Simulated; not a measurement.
## Simulated STM of Rh(111)-c(4x2)-Bi surface alloy

What would an STM show on Rh(111)-c(4x2)-Bi surface alloy at several biases?

Calculated with an electronic-structure code; plane-wave DFT, LDA, built-in PAW, in the first sound run; inputs show where later runs differ.

Report form: the programs' logs are mostly left out.

### Step 1. The structure

The cell holds 16 atoms: 15 Rh and 1 Bi. Its edges and angles: a = 5.374 Å, b = 4.654 Å, c = 23.978 Å, α = 90.0°, β = 90.0°, γ = 90.0°. Vacuum lies along c.

As a file:

```cif
data_structure
_symmetry_space_group_name_H-M 'P 1'
_symmetry_Int_Tables_number 1
_cell_length_a 5.3740
_cell_length_b 4.6540
_cell_length_c 23.9778
_cell_angle_alpha 90.000
_cell_angle_beta 90.000
_cell_angle_gamma 90.000
_cell_volume 599.70
loop_
_atom_site_label
_atom_site_type_symbol
_atom_site_fract_x
_atom_site_fract_y
_atom_site_fract_z
_atom_site_occupancy
Rh1 Rh 0.00000 0.00000 0.35449 1
Rh2 Rh 0.25000 0.50000 0.35449 1
Rh3 Rh 0.50000 0.00000 0.35449 1
Rh4 Rh 0.75000 0.50000 0.35449 1
Rh5 Rh 0.00000 0.66667 0.44599 1
Rh6 Rh 0.25000 0.16667 0.44599 1
Rh7 Rh 0.50000 0.66667 0.44599 1
Rh8 Rh 0.75000 0.16667 0.44599 1
Rh9 Rh 0.00000 0.33333 0.53749 1
Rh10 Rh 0.25000 0.83333 0.53749 1
Rh11 Rh 0.50000 0.33333 0.53749 1
Rh12 Rh 0.75000 0.83333 0.53749 1
Rh13 Rh 0.00000 0.00000 0.62899 1
Rh14 Rh 0.25000 0.50000 0.62899 1
Rh15 Rh 0.50000 0.00000 0.62899 1
Bi16 Bi 0.75000 0.50000 0.64551 1
```

### Step 2. Relaxing the slab

The structure is relaxed first, because levels and dipoles at a surface follow the positions of the outer atoms.

input.yaml

```yaml
crystal:
  lattice:
    - [5.374011537, 0.0, 0.0]
    - [0.0, 4.6540305113, 0.0]
    - [0.0, 0.0, 23.9777930688]
  atoms:
    - { symbol: Rh, position: [0.0, 0.0, 0.3544946766] }
    - { symbol: Rh, position: [0.25, 0.5, 0.3544946766] }
    - { symbol: Rh, position: [0.5, 0.0, 0.3544946766] }
    - { symbol: Rh, position: [0.75, 0.5, 0.3544946766] }
    - { symbol: Rh, position: [0.0, 0.66666667, 0.4459931317] }
    - { symbol: Rh, position: [0.25, 0.16666667, 0.4459931317] }
    - { symbol: Rh, position: [0.5, 0.66666667, 0.4459931317] }
    - { symbol: Rh, position: [0.75, 0.16666667, 0.4459931317] }
    - { symbol: Rh, position: [0.0, 0.33333333, 0.5374915869] }
    - { symbol: Rh, position: [0.25, 0.83333333, 0.5374915869] }
    - { symbol: Rh, position: [0.5, 0.33333333, 0.5374915869] }
    - { symbol: Rh, position: [0.75, 0.83333333, 0.5374915869] }
    - { symbol: Rh, position: [0.0, 0.0, 0.628990042] }
    - { symbol: Rh, position: [0.25, 0.5, 0.628990042] }
    - { symbol: Rh, position: [0.5, 0.0, 0.628990042] }
    - { symbol: Bi, position: [0.75, 0.5, 0.6455053234] }
kpoints:
  mp_grid: { grid: [5, 6, 1] }
hamiltonian:
  xc: lda
scf:
  occupations: { method: fermi_dirac, width: 0.1 }
  convergence: { dr2_threshold: 1.0e-08 }
efield:
  axis: 3
  dipole_correction: true
  ramp_position: 0.97
  ramp_width: 0.06
relax:
  f_tol: 0.015
  max_steps: 90
  constraints: [{ sites: [0, 1, 2, 3, 4, 5, 6, 7] }]
output:
  write_potential: true
  write_density: true
  volumetric_format: npy
```

Run with:

```sh
$ dft run input.yaml --threads 4 --pin off --max-ram 6144MiB --backend cpu --events-out ev --progress --plain --runs-dir out
```

Run time: 2.9 min. Hardware: 4 threads of Arm Neoverse V2, shared host; peak memory 2.3 GiB; 11 min of CPU time.

The steps of the relaxation:

```tsv
step	energy less that of the first step (eV)	largest force component (eV/Å)
1	0.0000	0.9838
2	-0.2261	0.2263
3	-0.2464	0.1002
4	-0.2480	0.0204
5	-0.2482	0.0069
```

Forces are held to the 2 operations that the run works with; a distortion that breaks them can't arise in this run.

The atoms that moved most (Å):

```tsv
atom	dx	dy	dz	length
Rh15	-0.049	0.007	-0.151	0.159
Rh13	0.049	0.007	-0.151	0.159
Rh14	0.000	0.028	-0.136	0.139
Rh10	0.000	0.007	-0.090	0.090
Bi16	0.000	0.014	0.088	0.089
Rh11	0.009	-0.007	-0.083	0.083
Rh9	-0.009	-0.007	-0.083	0.083
Rh12	0.000	-0.018	-0.059	0.061
```

This step gave:

* energy at zero smearing: -106258.8765 eV
* work function, upper face: 4.618 eV
* work function, lower face: 5.527 eV
* dipole along the normal: 0.1256 e·Å
* step between the vacuum levels: -0.9085 eV

The relaxation took 5 steps and lowered the energy by 0.25 eV; the largest force on the free atoms ends at 0.0069 eV/Å.

The work function of the upper face is 4.62 eV.

### Step 3. Band densities for the images

This step: plane-wave DFT, LDA, built-in PAW; Tersoff-Hamann images.

In the Tersoff-Hamann model the current follows the density of the states between the Fermi level and the bias, at the tip's place. That density is a faint tail, so the mesh is dense, empty bands are added and converged tightly, and narrow windows give the spectrum.

input.yaml

```yaml
crystal:
  lattice:
    - [5.374011537, 0.0, 0.0]
    - [0.0, 4.6540305113, 0.0]
    - [0.0, 0.0, 23.9777930688]
  atoms:
    - { symbol: Rh, position: [0.0, 0.0, 0.3544946766] }
    - { symbol: Rh, position: [0.25, 0.5, 0.3544946766] }
    - { symbol: Rh, position: [0.5, 0.0, 0.3544946766] }
    - { symbol: Rh, position: [0.75, 0.5, 0.3544946766] }
    - { symbol: Rh, position: [0.0, 0.66666667, 0.4459931317] }
    - { symbol: Rh, position: [0.25, 0.16666667, 0.4459931317] }
    - { symbol: Rh, position: [0.5, 0.66666667, 0.4459931317] }
    - { symbol: Rh, position: [0.75, 0.16666667, 0.4459931317] }
    - { symbol: Rh, position: [-0.0017335505, 0.3318351779, 0.534047006] }
    - { symbol: Rh, position: [0.25, 0.8347986802, 0.5337309264] }
    - { symbol: Rh, position: [0.5017335505, 0.3318351779, 0.534047006] }
    - { symbol: Rh, position: [0.75, 0.8293925204, 0.5350503928] }
    - { symbol: Rh, position: [0.0091207282, 0.0016048844, 0.6226993325] }
    - { symbol: Rh, position: [0.25, 0.5060869332, 0.6233084046] }
    - { symbol: Rh, position: [0.4908792718, 0.0016048844, 0.6226993325] }
    - { symbol: Bi, position: [0.75, 0.503055588, 0.6491646556] }
kpoints:
  mp_grid: { grid: [12, 14, 1] }
hamiltonian:
  xc: lda
scf:
  occupations: { method: fermi_dirac, width: 0.05 }
  convergence: { dr2_threshold: 1.0e-09 }
  n_extra_bands: 31
efield:
  axis: 3
  dipole_correction: true
  ramp_position: 0.97
  ramp_width: 0.06
output:
  band_densities:
    - { e_range: [-0.05, 0] }
    - { e_range: [-0.4, 0] }
    - { e_range: [-1.2, 0] }
    - { e_range: [0, 0.05] }
    - { e_range: [0, 0.4] }
    - { e_range: [0, 1.2] }
    - { e_range: [-2.0, -1.8] }
    - { e_range: [-1.8, -1.6] }
    - { e_range: [-1.6, -1.4] }
    - { e_range: [-1.4, -1.2] }
    - { e_range: [-1.2, -1.0] }
    - { e_range: [-1.0, -0.8] }
    - { e_range: [-0.8, -0.6] }
    - { e_range: [-0.6, -0.4] }
    - { e_range: [-0.4, -0.2] }
    - { e_range: [-0.2, 0.0] }
    - { e_range: [0.0, 0.2] }
    - { e_range: [0.2, 0.4] }
    - { e_range: [0.4, 0.6] }
    - { e_range: [0.6, 0.8] }
    - { e_range: [0.8, 1.0] }
    - { e_range: [1.0, 1.2] }
    - { e_range: [1.2, 1.4] }
    - { e_range: [1.4, 1.6] }
    - { e_range: [1.6, 1.8] }
    - { e_range: [1.8, 2.0] }
  band_residual_tolerance: 0.0001
  dos: { projected: true, e_range: [-5, 4] }
  write_potential: true
  write_density: true
  volumetric_format: npy
```

The job ended after 4.9 min (4 threads; peak memory 4.3 GiB; 19 min of CPU time).

Numbers from this step:

```yaml
energy_at_zero_smearing: -106258.8598 eV
work_function_upper_face: 4.608 eV
work_function_lower_face: 5.531 eV
dipole_along_the_normal: 0.1276 e·Å
decay_constant_at_minus_0p05_v: 1.211 Å⁻¹
decay_constant_at_minus_0p4_v: 1.219 Å⁻¹
decay_constant_at_minus_1p2_v: 1.256 Å⁻¹
decay_constant_at_plus_0p05_v: 1.211 Å⁻¹
decay_constant_at_plus_0p4_v: 1.207 Å⁻¹
decay_constant_at_plus_1p2_v: 1.086 Å⁻¹
step_between_the_vacuum_levels: -0.9232 eV
```

Tip height over the top atom over a1 and a2. Constant current at the density 9.517e-06 e/Å^3, sample bias +0.05 V.

Values in Å, 12 rows by 16 columns, each cell a mean:
```
2.81 2.81 2.80 2.79 2.78 2.79 2.80 2.81 2.81 2.79 2.77 2.75 2.75 2.76 2.78 2.80
2.84 2.82 2.80 2.78 2.78 2.79 2.80 2.82 2.84 2.86 2.87 2.88 2.88 2.88 2.87 2.86
2.90 2.86 2.83 2.81 2.81 2.81 2.83 2.86 2.91 2.96 3.00 3.03 3.04 3.03 3.00 2.95
3.00 2.94 2.90 2.88 2.87 2.88 2.90 2.95 3.02 3.09 3.15 3.19 3.20 3.18 3.14 3.08
3.07 3.01 2.96 2.94 2.93 2.94 2.96 3.01 3.09 3.16 3.23 3.27 3.28 3.26 3.22 3.16
3.11 3.05 3.00 2.98 2.98 2.98 3.01 3.05 3.13 3.20 3.26 3.30 3.31 3.30 3.26 3.19
3.11 3.05 3.01 3.00 2.99 3.00 3.02 3.05 3.12 3.19 3.24 3.28 3.29 3.28 3.24 3.18
3.06 3.02 2.99 2.98 2.98 2.98 2.99 3.02 3.07 3.13 3.18 3.21 3.22 3.21 3.17 3.12
3.00 2.97 2.95 2.95 2.94 2.95 2.95 2.97 3.00 3.04 3.07 3.10 3.11 3.10 3.07 3.04
2.91 2.90 2.90 2.89 2.89 2.89 2.90 2.90 2.91 2.92 2.92 2.93 2.93 2.93 2.92 2.92
2.85 2.86 2.85 2.85 2.85 2.85 2.85 2.86 2.85 2.83 2.81 2.79 2.78 2.79 2.81 2.84
2.82 2.82 2.82 2.81 2.81 2.81 2.82 2.82 2.81 2.79 2.75 2.72 2.70 2.72 2.76 2.79
```
Columns: a1 from 0 to 0.944; rows upwards: a2 from 0 to 0.938.

Tip height over the top atom over a1 and a2. Constant current at the density 6.804e-07 e/Å^3, sample bias +0.4 V.

Ten even steps from '0' (4.86 Å) to '9' (5.18 Å):
```
000000000000000000
111000011111111111
221111112223333332
332211223345555554
543222234556777765
654333345677888877
654433445678999987
765433456789999998
755444455788999988
654433445678899887
544333344567777776
433222233455666655
322222222334444443
211111111222222222
111111111110000001
000000000000000000
```
Columns: a1 from 0 to 0.944; rows upwards: a2 from 0 to 0.938.

Tip height over the top atom over a1 and a2. Constant current at the density 3.584e-04 e/Å^3, sample bias +1.2 V.

Ten even steps from '0' (2.79 Å) to '9' (3.32 Å):
```
000000000000000000
100000000111111111
110000001123333332
221100112234555543
422111122456777765
432211223467888876
543222234578999987
543222234578999987
543222234578999987
532211223567888876
422111122456777765
321100112344566544
210000001223344332
100000000111122111
000000000000000000
000000000000000000
```
Columns: a1 from 0 to 0.944; rows upwards: a2 from 0 to 0.938.

Tip height over the top atom over a1 and a2. Constant current at the density 1.179e-06 e/Å^3, sample bias -1.2 V.

Ten even steps from '_' (4.91 Å) to '@' (5.11 Å):
```
::::............::::------====------
--::::........::::--======++++======
==--::::::::::::--==++++********++++
++==--::::::::--==++++**########**++
++==----::::----==++**##%%%%%%%%##**
**==----::::----==**##%%@@@@@@@@%%##
**++----::::----++**##%%@@@@@@@@%%##
**==--::::::::--==**##%%@@@@@@@@%%##
++==--::....::--==++##%%@@@@@@@@%%##
==--::........::--==**##%%%%%%%%##**
==::....____....::==++**########**++
--::..________..::--==++++****++++==
::..____________..::--============--
::..____________..::::------------::
::....________....::::::--------::::
::....________....::::------------::
```
Columns: a1 from 0 to 0.944; rows upwards: a2 from 0 to 0.938.

Density over a1 and a2. Constant height 5 Å over the top atom, sample bias +0.4 V.

Ten even steps from '_' (0.49 × 1e-6 e/Å³) to '@' (1.09 × 1e-6 e/Å³):
```
____________________________________
______________________............__
......________......::::::::::::::::
::::............::::----========----
----::........::----==++********++==
==----::::::::----==++**##%%%%##**++
++==--::::::::--==++**%%%%@@@@%%%%**
++==----::::----==++##%%@@@@@@@@%%##
++==----::::----==++##%%@@@@@@@@%%##
++==--::::::::--==++**##%%%%%%%%##**
==--::::::::::::--==++****####****++
--::::::....::::::----====++++====--
::................::::::--------::::
........____........................
____________________________________
____________________________________
```
Columns: a1 from 0 to 0.944; rows upwards: a2 from 0 to 0.938.

The local density of states 4 A over the top atom by energy, zero at the Fermi level; values in e/(Å³ eV):

```tsv
energy (eV)	mean over the cell	over Bi (atom 16)	over Rh (atom 13)
-1.90	6.5e-6	9.6e-6	5.1e-6
-1.70	7.4e-6	8.8e-6	6.8e-6
-1.50	6.3e-6	7.2e-6	5.6e-6
-1.30	8.8e-6	1.0e-5	7.8e-6
-1.10	8.1e-6	1.2e-5	7.7e-6
-0.90	1.0e-5	1.3e-5	9.5e-6
-0.70	9.8e-6	1.1e-5	9.3e-6
-0.50	1.3e-5	2.5e-5	9.3e-6
-0.30	1.1e-5	1.5e-5	1.0e-5
-0.10	2.1e-5	4.0e-5	1.7e-5
-0.03	2.9e-5	7.5e-5	1.8e-5
0.03	1.7e-5	3.1e-5	1.2e-5
0.10	2.4e-5	5.0e-5	1.6e-5
0.30	1.4e-5	2.6e-5	1.1e-5
0.50	2.0e-5	3.5e-5	1.5e-5
0.70	3.7e-5	5.8e-5	3.1e-5
0.90	4.1e-5	7.0e-5	3.4e-5
1.10	6.9e-5	9.9e-5	5.5e-5
1.30	6.2e-5	1.3e-4	4.5e-5
1.50	1.1e-4	2.5e-4	7.7e-5
1.70	4.7e-5	9.9e-5	3.6e-5
1.90	5.8e-5	9.8e-5	5.6e-5
```

States from -0.4 to 0 eV. The planar mean of the window's density by height over the top atom:

```tsv
height over the top atom (Å)	planar mean of the window's density (e/Å³)
1.50	0.00223
1.75	0.00132
2.00	7.6e-4
2.25	4.3e-4
2.50	2.4e-4
2.75	1.3e-4
3.00	7.3e-5
3.25	4.0e-5
3.50	2.2e-5
3.75	1.2e-5
4.00	6.4e-6
4.25	3.5e-6
4.50	1.9e-6
4.75	1.0e-6
5.00	5.6e-7
5.25	3.0e-7
5.50	1.6e-7
5.75	9.0e-8
6.00	4.9e-8
6.25	2.7e-8
6.50	1.5e-8
6.75	8.2e-9
```

Projected DOS per atom over height of the atomic layer and energy from the Fermi level. Layers: Rh4 Rh4 Rh4 Rh3 Bi from below.

Ten even steps from '_' (0.15 states/eV) to '@' (2.41 states/eV), each cell a mean:
```
________..
__________
________..
________..
________::
________--
________::
--::::::::
**##**==..
##******..
**====**__
%%====%%__
##==++++__
##==++##__
##----**..
@@++++##..
######%%::
++******::
--==++==..
==++++++::
++++==**--
==++==--::
```
Columns: height of the atomic layer (Å) from 8.5 to 15.6 (not evenly spaced); rows upwards: energy from the Fermi level (eV) from -4.97 to 3.92.

Band density in the ca plane at fractional y = 0.500, with atoms of Rh and Bi within 0.2 Å of it.

Ten steps, logarithmic in the rise over the least value, from '0' (0.00 × 1e-2 Å⁻³) to '9' (9.58 × 1e-2 Å⁻³), each cell a mean:
```
12233212455321344311100112110000000000000000
34666531233211222111110123321000000000000000
47889851011000111111102113321000000000000000
57999962011000010111102103321000000000000000
46777741122100121111101123321000000000000000
23455321344311333211100122211000000000000000
11122112455322344311111011100000000000000000
12333211354322344211222210000000000000000000
24666521233211232113555421000000000000000000
25788731011100111015777531000000000000000000
25788731001000010015787531000000000000000000
25777631122100121014666531000000000000000000
13444311344212343112344321000000000000000000
11121112455322354311111111000000000000000000
```
Columns run along c (16.0 Å, from fractional 0.30 to 0.97 of the cell), rows up along a (5.4 Å). Atoms in or near the plane, at fractional coordinates: Rh at (0.35, 0.25), Rh at (0.35, 0.75), Rh at (0.62, 0.25), Bi at (0.65, 0.75).

Band density in the ca plane at fractional y = 0.500, with atoms of Rh and Bi within 0.2 Å of it.

Values in Å⁻³, 8 rows by 16 columns, each cell a mean:
```
0.03 0.06 0.01 0.04 0.01 0.04 0.02 0.00 0.01 0.01 0.00 0.00 0.00 0.00 0.00 0.00
0.12 0.37 0.05 0.01 0.00 0.01 0.01 0.01 0.01 0.01 0.00 0.00 0.00 0.00 0.00 0.00
0.09 0.26 0.04 0.01 0.01 0.01 0.01 0.01 0.01 0.01 0.00 0.00 0.00 0.00 0.00 0.00
0.01 0.03 0.01 0.06 0.02 0.05 0.02 0.00 0.01 0.01 0.00 0.00 0.00 0.00 0.00 0.00
0.03 0.06 0.01 0.04 0.01 0.04 0.02 0.04 0.03 0.00 0.00 0.00 0.00 0.00 0.00 0.00
0.11 0.38 0.05 0.01 0.00 0.01 0.01 0.21 0.15 0.01 0.00 0.00 0.00 0.00 0.00 0.00
0.09 0.28 0.04 0.01 0.01 0.01 0.01 0.14 0.10 0.01 0.00 0.00 0.00 0.00 0.00 0.00
0.02 0.03 0.01 0.05 0.02 0.05 0.02 0.02 0.02 0.00 0.00 0.00 0.00 0.00 0.00 0.00
```
Columns run along c (16.0 Å, from fractional 0.30 to 0.97 of the cell), rows up along a (5.4 Å). Atoms in or near the plane, at fractional coordinates: Rh at (0.35, 0.25), Rh at (0.35, 0.75), Rh at (0.62, 0.25), Bi at (0.65, 0.75).

[end of part 1 of 2]

[Logs are printed without paths, hosts, clocks, repeated set-up lines and the standing remarks that a program may print on its own settings, such as how far it seeks lower states.]

[Hosts, paths, dates, database ids (printed as entryN), source tags and the programs' standing remarks are cut or masked in the printed files.]
